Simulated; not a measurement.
# How settings change the result for h-BP hexagonal flake, H-capped, N on P sites (36 atoms), part 3 of 3

One fixed geometry of h-BP hexagonal flake, H-capped, N on P sites (36 atoms) is solved on a ladder of settings. A setting counts as converged where the r.m.s. difference of forces stays under 1 % of the r.m.s. force.

Kohn-Sham DFT, PBE, PAW (set soft_2), plane waves.

The cell: 12 B, 4 N, 8 P and 12 H. Beside vacuum, support functions can miss their usual error bounds without a warning. The main run has no spin polarisation.

So far. Step 8 (Cutoff 500 eV): Forces differ from the reference by 1.2 meV/Å r.m.s., 0.072 % of their size, well within a tolerance of 1 %; the energy by -1.6 meV/atom. Step 9 (Changed: scf.algorithm = "density_mixing"): Forces differ from the reference by 0 meV/Å r.m.s., 0 % of their size. The change had no effect here: energy, forces and cycles are those of the reference.

## Step 12: Distances and neighbours

These statistics describe the geometry on which the runs were made.

Normalised to the volume that the atoms fill. Pair distribution functions g(r), in bins of 0.2 Å:

| r (Å) | total | B-B | B-H | B-P | B-N | H-H | H-P |
| --- | --- | --- | --- | --- | --- | --- | --- |
| 1.10 | 0.74 | 0.00 | 3.35 | 0.00 | 0.00 | 0.00 | 0.00 |
| 1.30 | 0.47 | 0.00 | 1.50 | 0.00 | 0.00 | 0.00 | 0.00 |
| 1.50 | 0.61 | 0.00 | 0.00 | 0.00 | 0.00 | 0.00 | 2.44 |
| 1.70 | 0.00 | 0.00 | 0.00 | 0.00 | 0.00 | 0.00 | 0.00 |
| 1.90 | 2.19 | 0.00 | 0.00 | 10.35 | 8.90 | 0.00 | 0.00 |
| 2.10 | 0.00 | 0.00 | 0.00 | 0.00 | 0.00 | 0.00 | 0.00 |
| 2.30 | 0.00 | 0.00 | 0.00 | 0.00 | 0.00 | 0.00 | 0.00 |
| 2.50 | 0.04 | 0.00 | 0.00 | 0.00 | 0.00 | 0.00 | 0.00 |
| 2.70 | 0.43 | 0.00 | 0.15 | 0.00 | 0.00 | 0.00 | 1.68 |
| 2.90 | 0.34 | 0.00 | 1.52 | 0.00 | 0.00 | 0.00 | 0.00 |
| 3.10 | 0.53 | 1.12 | 0.00 | 0.00 | 0.00 | 1.58 | 0.00 |
| 3.30 | 0.96 | 4.12 | 0.10 | 0.00 | 0.00 | 1.08 | 0.00 |
| 3.50 | 0.23 | 0.00 | 0.48 | 0.00 | 0.00 | 0.00 | 0.41 |
| 3.70 | 0.38 | 0.00 | 0.00 | 1.97 | 1.22 | 0.00 | 0.00 |
| 3.90 | 0.00 | 0.00 | 0.00 | 0.00 | 0.00 | 0.00 | 0.00 |
| 4.10 | 0.00 | 0.00 | 0.00 | 0.00 | 0.00 | 0.00 | 0.00 |
| 4.30 | 0.16 | 0.00 | 0.74 | 0.00 | 0.00 | 0.00 | 0.00 |
| 4.50 | 0.15 | 0.00 | 0.00 | 0.00 | 0.00 | 0.00 | 0.84 |
| 4.70 | 0.00 | 0.00 | 0.00 | 0.00 | 0.00 | 0.00 | 0.00 |
| 4.90 | 0.44 | 0.00 | 0.00 | 1.75 | 1.54 | 0.00 | 0.42 |
| 5.10 | 0.06 | 0.00 | 0.26 | 0.00 | 0.00 | 0.00 | 0.00 |
| 5.30 | 0.10 | 0.00 | 0.20 | 0.00 | 0.00 | 0.00 | 0.18 |
| 5.50 | 0.25 | 1.09 | 0.04 | 0.00 | 0.00 | 0.00 | 0.00 |
| 5.70 | 0.00 | 0.00 | 0.00 | 0.00 | 0.00 | 0.00 | 0.00 |
| 5.90 | 0.09 | 0.00 | 0.03 | 0.00 | 0.00 | 0.00 | 0.44 |
| 6.10 | 0.14 | 0.00 | 0.34 | 0.00 | 0.00 | 0.54 | 0.00 |
| 6.30 | 0.10 | 0.06 | 0.17 | 0.00 | 0.00 | 0.17 | 0.12 |
| 6.50 | 0.14 | 0.60 | 0.00 | 0.00 | 0.00 | 0.00 | 0.04 |

Bonds by pair of elements; cutoffs follow the first minimum of g(r), held within bounds set by covalent radii, and pairs that aren't listed don't count as bonded:

| pair A-B | cutoff (Å) | bonds | mean length (Å) | spread (Å) | shortest (Å) | B about A | A about B |
| --- | --- | --- | --- | --- | --- | --- | --- |
| B-H | 1.49 | 6 | 1.18 | 0.03 | 1.14 | 0.5 | 0.5 |
| B-P | 2.27 | 21 | 1.85 | 0.019 | 1.82 | 1.75 | 2.62 |
| B-N | 2.25 | 9 | 1.86 | 0.023 | 1.82 | 0.75 | 2.25 |
| H-P | 1.78 | 3 | 1.46 | 0.024 | 1.44 | 0.25 | 0.375 |

How many atoms have how many bonded neighbours:

| element | mean | 0 | 1 | 2 | 3 |
| --- | --- | --- | --- | --- | --- |
| B | 3 | 0 | 0 | 0 | 12 |
| H | 0.75 | 3 | 9 | 0 | 0 |
| N | 2.25 | 0 | 0 | 3 | 1 |
| P | 3 | 0 | 0 | 0 | 8 |

Bond length by coordination (bonds to H left out):

| element | coordination | atoms | mean bond length (Å) |
| --- | --- | --- | --- |
| N | 2 | 3 | 1.86 |
| N | 3 | 1 | 1.85 |

Counting bonds as in the table, all B atoms have 3, 75 % of H atoms have 1, 75 % of N atoms have 2 and all P atoms have 3 bonded neighbours.

The surroundings of B19, which bears the longest force, nearest first, numbered as they follow in the input and with coordinates relative to it.

| atom | x | y | z | distance (Å) | bonds | Löwdin charge (e) | Fx | Fy | Fz (eV/Å) |
| --- | --- | --- | --- | --- | --- | --- | --- | --- | --- |
| B19 | 0.00 | 0.00 | 0.00 | 0.00 | 3 | 0.23 | -5.37 | 2.84 | -0.08 |
| H33 | 0.97 | -0.60 | -0.02 | 1.14 | 1 | 0.09 | 1.24 | -0.66 | 0.01 |
| N21 | -0.02 | 1.82 | -0.02 | 1.82 | 3 | -0.33 | -0.28 | -0.24 | 0.27 |
| N12 | -1.61 | -0.96 | 0.00 | 1.87 | 2 | -0.42 | 0.11 | 0.57 | -0.08 |
| H31 | -1.63 | -2.36 | 0.00 | 2.87 | 0 | 0.22 | 0.16 | 5.40 | 0.00 |
| B20 | 1.57 | 2.76 | 0.02 | 3.17 | 3 | -0.10 | -3.41 | -1.96 | -0.24 |
| B13 | -1.65 | 2.75 | 0.01 | 3.21 | 3 | -0.20 | 3.51 | -2.12 | -0.10 |
| B11 | -3.24 | -0.02 | -0.03 | 3.24 | 3 | -0.22 | 3.57 | -2.94 | 0.15 |
| H34 | 2.60 | 2.16 | -0.03 | 3.38 | 1 | 0.09 | -0.17 | -0.23 | 0.08 |
| P14 | -3.28 | 1.82 | 0.01 | 3.75 | 3 | 0.62 | 1.27 | 0.14 | -0.03 |
| P23 | 1.58 | 4.61 | 0.00 | 4.87 | 3 | 0.45 | -0.33 | -0.23 | 0.03 |
| P16 | -1.66 | 4.62 | -0.01 | 4.91 | 3 | 0.61 | 0.56 | -0.14 | 0.01 |
| P4 | -4.86 | -0.91 | 0.02 | 4.95 | 3 | 0.50 | 0.45 | -1.15 | -0.05 |

The column of bonds counts only the pairs B-H within 1.49 Å, B-P within 2.27 Å, B-N within 2.25 Å, H-P within 1.78 Å; other neighbours, such as metal atoms beside each other in a compound, aren't counted, and periodic images can show an atom twice.

## Step 13: Summary of results

| Item | Value |
| --- | --- |
| free energy per atom | -267.5230 eV/atom |
| r.m.s. force component | 1.601 eV/Å |
| gap (highest filled to lowest empty level) | 2.096 eV |
| wall time of the 8 DFT runs | 6.4 min |

**Reading.** Tightening the reference moves its forces by 0.088 % with a cutoff of 600 eV, within the tolerance. Of the other numerical variants, support functions medium (0.11 %) stays within 1 % of the reference. Scf.algorithm = "density_mixing" had no effect here: forces stay within 0.002 meV/Å and the energy within 0.002 meV/atom. Among the changes of functional, dispersion, potentials or spin set against this reference, functional BLYP moves the forces most, by 106 meV/Å r.m.s. (6.6 %). At 36 atoms the run with support functions medium takes roughly 5.4 times the time of plane waves (whose run also made extra analyses, so the like-for-like ratio is larger), in 14 SCF cycles against 11. Differences between support functions and plane waves include what basis error the plane-wave run still has.

The highest filled and lowest empty levels differ by 2.10 eV (at Γ alone); a semilocal functional tends to put such gaps too low. Counting bonds as in the table, all B atoms have 3, 75 % of H atoms have 1, 75 % of N atoms have 2 and all P atoms have 3 bonded neighbours.

**Limits.** The geometry was built by rule, was displaced at random and isn't relaxed at this level: its force components are 1.6 eV/Å r.m.s.

Measured cost of this study's runs, whether or not they are used above (SCF and DOS, B3P2H3N, 36 atoms, k-mesh 1×1×1), all on 4 threads of Arm Neoverse V2, shared host:

| level | cutoff | runs | wall time |
| --- | --- | --- | --- |
| PBE | 420 eV | 3 | 20 to 22 s each |
| PBE | 600 eV | 1 | 30 s |
| PBE, medium-accuracy support functions | 420 eV | 1 | 2 min |
| PBE | 1240 eV | 1 | 2.2 min |
| BLYP | 420 eV | 1 | 19 s |
| PBE | 500 eV | 1 | 24 s |

[Hosts, paths, dates, database ids (printed as entryN), source tags and the programs' standing remarks are cut or masked in the printed files.]
